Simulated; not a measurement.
# NO on Pt(111), fcc start, 2x2 cell: photoemission fingerprints

Wanted: core-level shifts and unfolded surface bands for NO on Pt(111), fcc start, 2x2 cell.

Method: DFT, PBE, plane-wave PAW, scalar-relativistic; PAW set soft_1, in the first sound run; inputs show where later runs differ.

### Step 1. Set-up

The cell holds 4 atoms: 4 Pt. Its edges and angles: a = 2.807 Å, b = 2.807 Å, c = 21.876 Å, α = 90.0°, β = 90.0°, γ = 60.0°. It derives from Pt. Vacuum lies along c.

### Step 2. The clean face

The clean face is the reference for what the added atoms change.

input.yaml reads:

```yaml
crystal:
  lattice:
    - [2.8072139213, 0.0, 0.0]
    - [1.4036069607, 2.4311185697, 0.0]
    - [0.0, 0.0, 21.876241706]
  atoms:
    - { symbol: Pt, position: [0.0, 0.0, 0.657162318] }
    - { symbol: Pt, position: [0.666666667, 0.666666667, 0.552387439] }
    - { symbol: Pt, position: [0.333333333, 0.333333333, 0.447612561] }
    - { symbol: Pt, position: [0.0, 0.0, 0.342837682] }
kpoints:
  mp_grid: { grid: [18, 18, 1] }
scf:
  occupations: { method: fermi_dirac, width: 0.05 }
  n_extra_bands: 12
hamiltonian:
  xc: pbe
  pseudopotentials: { kind: paw, paw: { folder: soft_1 } }
output:
  forces: true
  write_potential: true
  volumetric_format: []
  dos:
    projected: true
    de: 0.05
    e_range: [-30, 12]
    method: { smearing: { sigma: 0.1, scheme: gaussian } }
efield:
  axis: 3
  dipole_correction: true
relax:
  f_tol: 0.03
  max_steps: 50
  constraints: [{ sites: [2, 3] }]
```

Launch:

```console
dft run input.yaml --threads 8 --pin off --max-ram 40960MiB --backend cuda --events-out ev --progress --plain --runs-dir out
```

Numbers of over 12 decimals in the logs are rounded to 6 here.

The program printed:

```text
The last accepted step is kept in <dir> (removed where the run ends without a failure and the disk answers)
scf.n_extra_bands = 12 over 36 filled bands (N_el = 72.0): the run solves 48 bands
Engine: dft, aarch64-unknown-linux-gnu
Pseudopotentials: kind: paw
Pseudopotential: Pt, paw, valence charge 18, recommended cutoff 420 eV (normal), soft_1/Pt.paw
Functional definition: PBE
  parameter kappa = 0.804
  parameter beta = 0.066725
  exchange = pbe_x(kappa = kappa, mu = beta*pi^2/3)
  correlation = pbe_c(beta = beta)
[...]
Crystal: 4 atoms, lattice volume = 149.298 Å³
Basis set: ecut = 420 eV, 2941 PW (Γ), exchange–correlation on 40×40×300 points (8 copies of the dense FFT grid, shifted against one another)
Bands: 48, of which v1, the nominal top of the filled ones, is band 36 counted from 1 (35 counted from 0)
Symmetry: 6 space group operations
k-points: 37 of 324 (time reversal used)
Non-local potential: Pt, projectors of the file, l = 0: 3, l = 1: 2, l = 2: 2, l = 3: 1
PAW form: soft (Blöchl's): semilocal exchange-correlation on the pseudo side does not see the compensation charge
PAW one-centre angular grid: Pt, 590 points (default); XC on 64 Gauss nodes
Initial density: superposition of atomic densities (neutral atoms: chi_scale 0, normalization atom)
Initial wavefunctions: pseudopotential atomic-orbital guess
[...]
Functional: x = pbe(κ = 0.804, μ = 0.219515), c = pbe(β = 0.066725)
SCF iter   1: F=—  HF=-50098.976165 eV  |F-HF|=—  |Δ(HF+E_count)|=         —  Δρ=5.70e-2  dr2=5.82e0  ethr=3.10e-3  p=0.000 e·Å  D=2.16e-13 V/Å  ΔV_dip=-0.00 eV  dr2_dipole=2.39e-10  V_vac-E_F(+/−)=4.70/4.70 eV  ⟨swp⟩=7.8  Hψ=7826  notcnv=0  defer=30
efield: sawtooth ramp at fractional position 0.9500 (placed from the atoms, in the widest stretch of the axis that holds none; the zero of the levels goes with the place), width 0.1000; the density the first Hamiltonian is built on has a dipole p = 0.000 e·Å; the dipole correction subtracts the counter field D = 2.16e-13 V/Å, which shifts the + side's vacuum level by -0.00 eV against the − side's; the planar-averaged density in the ramp window peaks in size at 5.4e-6 e/Å³
preconditioner: auto → LDOS  [metal: Δε(μ)=0.009 eV  Ē_g=9.234 eV  σ=0.050 eV  W_gap=0.04  n_scr=16 (ndim 8)  ℏωp=19.2 eV  f_vac=0.528  D(μ)=8.32/eV (n_scr^D=100)  β→1.0]
SCF iter   2: F=—  HF=-50098.667359 eV  |F-HF|=—  |Δ(HF+E_count)|=   3.09e-1  Δρ=4.67e-2  dr2=3.84e0  ethr=3.10e-3  p=0.000 e·Å  D=3.07e-5 V/Å  ΔV_dip=-0.00 eV  dr2_dipole=1.22e-7  V_vac-E_F(+/−)=5.85/5.85 eV  ⟨swp⟩=2.9  Hψ=4386  notcnv=0  defer=115
[...]
SCF iter   8: F=-50097.602252 eV  HF=-50097.602263 eV  |F-HF|=1.13e-5  |Δ(HF+E_count)|=   8.27e-5  Δρ=9.42e-5  dr2=1.44e-5  ethr=3.12e-8  p=-0.000 e·Å  D=-8.64e-8 V/Å  ΔV_dip=0.00 eV  dr2_dipole=4.56e-12  V_vac-E_F(+/−)=5.68/5.68 eV  ⟨swp⟩=20.0  Hψ=19647  notcnv=0
SCF 1 converged in 8 iterations: F = -50097.602252 eV  dr2 = 1.44e-5
  greatest PAW one-centre occupation: 1.000 electrons in one spin orbital (limit 2), on the Pt atom at site 2 (counted from 0), in its partial waves of l = 0
relax step   1: F+E_penalty+E_count = -50097.60225176 eV  Δ(F+E_penalty+E_count) = +0.000e0 eV  max|allowed force component| = 2.170e-1 eV/Å  Δτ_max = 0.0000 Å  (8 SCF iters, dr2 threshold 2.25e-5 eV, accepted)
[...]
iter 1 solved again at ethr=2.32e-5 eV; its pass at ethr=3.10e-3 eV (dr2=1.67e-2 eV) is discarded
SCF iter   1: F=—  HF=-50097.601079 eV  |F-HF|=—  |Δ(HF+E_count)|=         —  Δρ=2.61e-3  dr2=1.75e-2  ethr=2.32e-5  p=-0.000 e·Å  D=-8.12e-8 V/Å  ΔV_dip=0.00 eV  dr2_dipole=5.90e-3  V_vac-E_F(+/−)=5.67/5.67 eV  ⟨swp⟩=2.0  Hψ=5546  notcnv=0  defer=128
efield: sawtooth ramp at fractional position 0.9500 (handed on by an earlier solve), width 0.1000; the density the first Hamiltonian is built on has a dipole p = -0.000 e·Å; the dipole correction subtracts the counter field D = -8.12e-8 V/Å, which shifts the + side's vacuum level by +0.00 eV against the − side's; the planar-averaged density in the ramp window peaks in size at 1.2e-5 e/Å³
[...]
SCF 2 converged in 7 iterations: F = -50097.600728 eV  dr2 = 2.28e-6
relax step   2: F+E_penalty+E_count = -50097.60072794 eV  Δ(F+E_penalty+E_count) = +1.524e-3 eV  max|allowed force component| = 2.950e-1 eV/Å  Δτ_max = 0.0477 Å  (7 SCF iters, dr2 threshold 2.94e-6 eV, rejected (line search))
[...]
SCF 3 converged in 9 iterations: F = -50097.604268 eV  dr2 = 6.95e-9
relax step   3: F+E_penalty+E_count = -50097.60426763 eV  Δ(F+E_penalty+E_count) = -2.016e-3 eV  max|allowed force component| = 5.769e-3 eV/Å  Δτ_max = 0.0227 Å  (9 SCF iters, accepted)
[...]
SCF converged after 9 iterations
Free energy (F): -50097.604268 eV
Harris-Foulkes:  -50097.604268 eV  (|F-HF|=3.78e-9)
Internal energy: -50097.535110 eV  (E = F + TS)
E sigma→0 (E₀):  -50097.569689 eV
Entropy (-TS):   -0.069158 eV (-17.290 meV/atom)
Fermi energy:    6.006583 eV
Dipole field:    D = -0.000223 V/Å  (p = -0.000184 e·Å, saw-weighted, corrected)
Work function:   Φ+ = 5.6769 eV   Φ− = 5.6720 eV
Levels:          The Fermi level and band energies are counted from a zero that moves with the ramp; work functions are not
--- Per-component energies (eV) ---
  E_band       = -1733.560344
  E_kinetic    = 2381.356210
  E_local      = -93373.323712  (includes V_loc(G=0)·N_el)
  E_nonlocal   = 815.170665
  E_hartree    = 45396.390638
  E_xc         = -925.484422
  E_vxc        = -1080.184093  (∫ρ·V_xc dr)
  E_paw        = -37934.895188  (= ΣΔE_a)
  E_vpaw       = -1269.353620  (= ΣTr[D̂ρ^β])
  E_aug_tail   = 0.004649  (compensation charges beyond the density's cutoff)
  E_efield     = 0.000000  (sawtooth field / dipole correction)
  E_vefield    = -0.000126  (∫n·V_field dr)
  E_ewald      = 33543.246049
  E_smearing   = -0.069158  (= −TS)
  E_closure    = 0.000000  (closes the sum)
  Σ components = -50097.604268   (vs F -50097.604268, Δ=0.00e0)
--- Forces (eV/Å), atoms counted from 1 ---
  atom   1  Pt    -0.00000000     0.00000000     0.00176983
  atom   2  Pt    -0.00000000     0.00000000     0.00576883
  atom   3  Pt    -0.00000000    -0.00000000     0.07411534
  atom   4  Pt     0.00000000    -0.00000000    -0.08166702
  max |Σ_I F_I| component: 1.30e-5 eV/Å
--- Band table (eV; the first three rows and the last of 37) ---
  k-point 0: bands = [... 32 lower, 4.4933, 4.8303, 4.8303, 5.5236, 5.5236, 5.6654, 5.9921, 5.9921, ... 8 higher]
  k-point 1: bands = [... 32 lower, 4.4343, 4.8454, 4.8658, 5.0889, 5.5216, 5.5620, 5.9977, 6.2167, ... 8 higher]
  k-point 2: bands = [... 32 lower, 4.3243, 4.5317, 4.8297, 4.8552, 5.4553, 5.5159, 6.0126, 6.8548, ... 8 higher]
  k-point 36: bands = [... 32 lower, 5.3689, 5.7274, 5.7498, 5.7519, 10.7188, 10.7906, 10.7913, 11.5021, ... 8 higher]
--- Relaxed structure (3 steps of the walk, 2 accepted, 0 SCFs on fresh bases) ---
  F+E_penalty+E_count = -50097.60426763 eV   max|allowed force component| = 5.769e-3 eV/Å
  atoms:
    - { symbol: Pt, position: [2.315381279280653e-19, -1.157690639619711e-19, 0.656761] }
    - { symbol: Pt, position: [0.666667, 0.666667, 0.551352] }
    - { symbol: Pt, position: [0.333333, 0.333333, 0.447613] }
    - { symbol: Pt, position: [0.0, 0.0, 0.342838] }
```

Run time: 3.3 s. Hardware: 1 × NVIDIA GB200 with 8 threads of Arm Neoverse V2, shared host; peak memory 1.2 GiB.

The steps of the relaxation:

```
step  energy less that of the first step (eV)  largest force component (eV/Å)
   1                                   0.0000                          0.2170
   2                                   0.0015                          0.2950
   3                                  -0.0020                          0.0058
```

Relaxation step 2 was tried and not accepted.

The run keeps the 6 symmetry operations that it works with, so distortions that break them were not tested.

The atoms that moved most (Å):

```
atom     dx     dy      dz  length
 Pt2  0.000  0.000  -0.023   0.023
 Pt1  0.000  0.000  -0.009   0.009
```

The relaxed structure:

```xyz
4
Lattice="2.8072 0.0000 0.0000 1.4036 2.4311 0.0000 0.0000 0.0000 21.8762" Properties=species:S:1:pos:R:3
Pt    0.0000    0.0000   14.3675
Pt    2.8072    1.6207   12.0615
Pt    1.4036    0.8104    9.7921
Pt    0.0000    0.0000    7.5000
```

This step gave:

```
free energy                                    : -50097.6043 eV
energy at zero smearing                        : -50097.5697 eV
smearing term TS                               : 0.06916 eV
Fermi energy                                   : 6.007 eV
symmetry operations                            : 6
zero of energy                                 : Fermi level
share of occupied states in no projected shell : 0.0134 of the occupied states in the window
DOS at the Fermi level                         : 8.657 states/eV/cell
work function, upper face                      : 5.677 eV
work function, lower face                      : 5.672 eV
```

From the Fermi level. Planar mean, electrostatic potential against z:

```
z (Å)  planar mean, electrostatic potential (eV)
  0.0                                       5.67
  0.5                                       5.67
  1.0                                       5.67
  1.5                                       5.67
  2.0                                       5.67
  2.5                                       5.67
  3.0                                       5.67
  3.5                                       5.67
  4.0                                       5.67
  4.5                                       5.66
  5.0                                       5.61
  5.5                                       5.41
  6.0                                       4.59
  6.5                                      0.919
  7.0                                      -13.5
  7.5                                      -22.4
  8.0                                      -13.7
  8.5                                     -0.567
  9.0                                      -4.76
  9.5                                      -19.6
 10.0                                      -21.0
 10.5                                      -7.21
 11.0                                     -0.587
 11.5                                      -12.1
 12.0                                      -22.5
 12.5                                      -15.8
 13.0                                      -1.40
 13.5                                      -2.58
 14.0                                      -17.6
 14.5                                      -21.6
 15.0                                      -8.89
 15.5                                       2.55
 16.0                                       4.94
 16.5                                       5.50
 17.0                                       5.63
 17.5                                       5.67
 18.0                                       5.67
 18.5                                       5.68
 19.0                                       5.68
 19.5                                       5.68
 20.0                                       5.68
 20.5                                       5.68
 21.0                                       5.68
 21.5                                       5.68
```

Recipe: projected DOS times atomic cross section and asymmetry factor (unpolarised light, 45° from the beam), occupied states only, Fermi edge at 20 K, a Lorentzian width of 0.2 eV growing by 0 eV per eV of binding energy, and a resolution of 0.35 eV. Each atom is damped by exp[−depth/(λ cos θ)], θ = 30° from the normal, λ from the universal curve. Curves are cut 10 eV under the photon energy, above any shell that the free atom's threshold puts out of reach, or at the lower edge of the window: 11 eV at 21.2 eV, 11 eV at 60 eV, 11 eV at 1486.7 eV, 11 eV at 2984.3 eV and 11 eV at 8047.8 eV. Matrix elements of the solid and inelastic losses aren't modelled, nor non-dipole terms, which matter above 3 keV.

How the area divides among the shells (%):

```
shell  21.2 eV  60 eV  1486.7 eV  2984.3 eV  8047.8 eV
Pt 6s      0.2    0.1        1.1        1.6        3.7
Pt 5d     99.7   99.9       98.8       98.3       96.2
```

At the Fermi level the DOS is 8.66 states/eV a cell, and on the broadened curves Pt 5d holds 96 % of the total there.

### Step 3. Relaxation

System of this step: Pt16NO. The cell holds 18 atoms: 1 O, 1 N and 16 Pt. Its edges and angles: a = 5.614 Å, b = 5.614 Å, c = 24.206 Å, α = 90.0°, β = 90.0°, γ = 60.0°. It derives from Pt. How the cell was made: adsorbate; added: NO; site: fcc; coverage 0.25 monolayer; cell: 2x2; on one face. Regions: ad, 2 atoms (1 O and 1 N); L1, 4 atoms (4 Pt); L2, 4 atoms (4 Pt); L3, 4 atoms (4 Pt); rest, 4 atoms (4 Pt). Vacuum lies along c.

Levels and vacuum steps follow bond lengths, so the atoms are relaxed first. 8 atoms are held to stand for the bulk. A dipole correction cancels the field between unlike faces.

input.yaml reads:

```yaml
crystal:
  lattice:
    - [5.6144278426, 0.0, 0.0]
    - [2.8072139213, 4.8622371394, 0.0]
    - [0.0, 0.0, 24.206241706]
  atoms:
    - { symbol: O, position: [0.168161297, 0.166666667, 0.690162558], spin: 1.0 }
    - { symbol: "N", position: [0.168655266, 0.166666667, 0.641414801], spin: 1.0 }
    - { symbol: Pt, position: [0.0, 0.0, 0.593906393] }
    - { symbol: Pt, position: [0.5, 0.0, 0.593906393] }
    - { symbol: Pt, position: [0.0, 0.5, 0.593906393] }
    - { symbol: Pt, position: [0.5, 0.5, 0.593906393] }
    - { symbol: Pt, position: [0.833333333, 0.333333333, 0.499216743] }
    - { symbol: Pt, position: [0.333333333, 0.333333333, 0.499216743] }
    - { symbol: Pt, position: [0.833333333, 0.833333333, 0.499216743] }
    - { symbol: Pt, position: [0.333333333, 0.833333333, 0.499216743] }
    - { symbol: Pt, position: [0.166666667, 0.166666667, 0.404527092] }
    - { symbol: Pt, position: [0.666666667, 0.166666667, 0.404527092] }
    - { symbol: Pt, position: [0.166666667, 0.666666667, 0.404527092] }
    - { symbol: Pt, position: [0.666666667, 0.666666667, 0.404527092] }
    - { symbol: Pt, position: [0.0, 0.0, 0.309837442] }
    - { symbol: Pt, position: [0.5, 0.0, 0.309837442] }
    - { symbol: Pt, position: [0.0, 0.5, 0.309837442] }
    - { symbol: Pt, position: [0.5, 0.5, 0.309837442] }
magnetization:
  spin_polarized: true
kpoints:
  mp_grid: { grid: [6, 6, 1] }
scf:
  occupations: { method: fermi_dirac, width: 0.05 }
  n_extra_bands: 14
hamiltonian:
  xc: pbe
  pseudopotentials: { kind: paw, paw: { folder: soft_1 } }
output:
  forces: true
  write_potential: true
  volumetric_format: []
efield:
  axis: 3
  dipole_correction: true
relax:
  f_tol: 0.03
  max_steps: 45
  constraints: [{ sites: [10, 11, 12, 13, 14, 15, 16, 17] }]
```

The program printed:

```text
Warning: the band count 164 (scf.n_extra_bands) hosts the net moment |M| = 2.0000 μB (N_el = 299) but caps the reachable moment at 2·n_bands − N_el = 29.0000 μB, below the 181 bands that the automatic rule leaves for it — a moment growing past the seed, or the majority channel's smearing tail, pins there with fewer empty majority states than that count leaves; raise or omit scf.n_extra_bands unless the cap is intended
[...]
Crystal: 18 atoms, lattice volume = 660.798 Å³
Basis set: ecut = 420 eV, 12957 PW (Γ), exchange–correlation on 80×80×324 points (8 copies of the dense FFT grid, shifted against one another)
Bands: 164, of which v1, the nominal top of the filled ones, is band 150 counted from 1 (149 counted from 0)
Symmetry: 1 space group operations
k-points: 20 of 36 (time reversal used)
[...]
Starting moments: Σ|m| = 2 μB on 2 of 18 sites
[...]
SCF iter   1: F=—  HF=-201337.933070 eV  |F-HF|=—  |Δ(HF+E_count)|=         —  Δρ=3.00e-2 (↑2.93e-2 ↓3.00e-2)  dr2=2.58e1  dr2_m=9.23e-1  M=0.264 μB ∫|m|=0.661 μB  β_m=0.35  ethr=3.10e-3  p=0.000 e·Å  D=4.06e-7 V/Å  ΔV_dip=-0.00 eV  dr2_dipole=3.79e0  V_vac-E_F(+/−)=4.66/4.66 eV  ⟨swp⟩=7.2  Hψ=26223  notcnv=0
[...]
spin=Collinear: LDOS preconditioning applied to the charge; magnetization (m = ρ↑ − ρ↓) channel mixes plain (no charge-response kernel on spin).
SCF iter   2: F=—  HF=-201337.358645 eV  |F-HF|=—  |Δ(HF+E_count)|=   5.74e-1  Δρ=1.66e-2 (↑1.66e-2 ↓1.64e-2)  dr2=8.50e0  dr2_m=4.85e-1  M=0.182 μB ∫|m|=0.557 μB  β_m=0.43  ethr=3.10e-3  p=0.015 e·Å  D=4.22e-3 V/Å  ΔV_dip=-0.10 eV  dr2_dipole=1.87e0  V_vac-E_F(+/−)=4.91/5.02 eV  ⟨swp⟩=2.0  Hψ=11950  notcnv=0  defer=50
density mixer auto → msr1: a metal under ldos (density of states about μ 2.11 of a free-electron gas's, 150 screened modes)
[...]
SCF 1 converged in 12 iterations: F = -201339.961310 eV  dr2 = 5.84e-7
[...]
SCF 2 converged in 9 iterations: F = -201340.222809 eV  dr2 = 8.24e-7
[...]
SCF 3 converged in 7 iterations: F = -201340.295447 eV  dr2 = 8.40e-6
[...]
SCF 4 converged in 7 iterations: F = -201340.299883 eV  dr2 = 1.15e-6
[...]
SCF 5 converged in 5 iterations: F = -201340.301403 eV  dr2 = 2.43e-6
[...]
SCF 6 converged in 4 iterations: F = -201340.301405 eV  dr2 = 5.50e-8
[...]
SCF converged after 4 iterations
[...]
--- Relaxed structure (6 steps of the walk, 6 accepted, 0 SCFs on fresh bases) ---
  F+E_penalty+E_count = -201340.30140476 eV   max|allowed force component| = 2.403e-2 eV/Å
  atoms:
    - { symbol: O, position: [0.166784, 0.166663, 0.699678] }
    - { symbol: N, position: [0.166749, 0.166664, 0.649991] }
    - { symbol: Pt, position: [-0.00369312, -0.00372199, 0.597866] }
    - { symbol: Pt, position: [0.507513, -0.00374288, 0.597874] }
    - { symbol: Pt, position: [-0.00370342, 0.507462, 0.597870] }
    - { symbol: Pt, position: [0.500026, 0.500000, 0.590725] }
    - { symbol: Pt, position: [0.835112, 0.332485, 0.498198] }
    - { symbol: Pt, position: [0.332527, 0.332445, 0.498203] }
    - { symbol: Pt, position: [0.833436, 0.833333, 0.502222] }
    - { symbol: Pt, position: [0.332546, 0.835070, 0.498201] }
    - { symbol: Pt, position: [0.166666667, 0.166667, 0.404527] }
    - { symbol: Pt, position: [0.666666667, 0.166667, 0.404527] }
    - { symbol: Pt, position: [0.166667, 0.666667, 0.404527] }
    - { symbol: Pt, position: [0.666667, 0.666667, 0.404527] }
    - { symbol: Pt, position: [0.0, 0.0, 0.309837442] }
    - { symbol: Pt, position: [0.5, 0.0, 0.309837442] }
    - { symbol: Pt, position: [2.7755575615628914e-17, 0.500000, 0.309837442] }
    - { symbol: Pt, position: [0.500000, 0.500000, 0.309837442] }
```

It took 19 s on 1 × NVIDIA GB200 with 8 threads; peak memory 1.7 GiB; 85 s of CPU time.

Relaxation path:

```
step  energy less that of the first step (eV)  largest force component (eV/Å)
   1                                   0.0000                          2.6195
   2                                  -0.2615                          0.5127
   3                                  -0.3341                          0.4055
   4                                  -0.3386                          0.3657
   5                                  -0.3401                          0.0240
   6                                  -0.3401                          0.0240
```

The atoms that moved most (Å):

```
atom      dx      dy      dz  length
  O1  -0.008   0.000   0.230   0.230
  N2  -0.011   0.000   0.208   0.208
 Pt4   0.032  -0.018   0.096   0.103
 Pt5   0.000   0.036   0.096   0.103
 Pt3  -0.031  -0.018   0.096   0.102
 Pt6   0.000   0.000  -0.077   0.077
 Pt9   0.001   0.000   0.073   0.073
 Pt7   0.008  -0.004  -0.025   0.026
```

This step gave:

* free energy: -201340.3014 eV
* energy at zero smearing: -201340.1871 eV
* smearing term TS: 0.2286 eV
* Fermi energy: 5.120 eV
* symmetry operations: 1
* work function, upper face: 5.979 eV
* work function, lower face: 5.683 eV

The relaxation ends 19 meV an atom lower, with a largest force component of 0.024 eV/Å on the free atoms. The starting moments have collapsed: the run ends non-magnetic. Between step 2 and this run (spin polarised and 18 atoms) the value for the work function, upper face moves from 5.68 eV to 5.98 eV (+5 %).

(Continued in part 2 of 5.)

[Logs are printed without paths, hosts, clocks, repeated set-up lines and the standing remarks that a program may print on its own settings, such as how far it seeks lower states.]

[Hosts, paths, dates, database ids (printed as entryN), source tags and the programs' standing remarks are cut or masked in the printed files.]

[Maps of the electrostatic potential energy from the program leave out the sawtooth potential of an applied field or a dipole correction, so their vacuum need not be flat; work functions include it.]
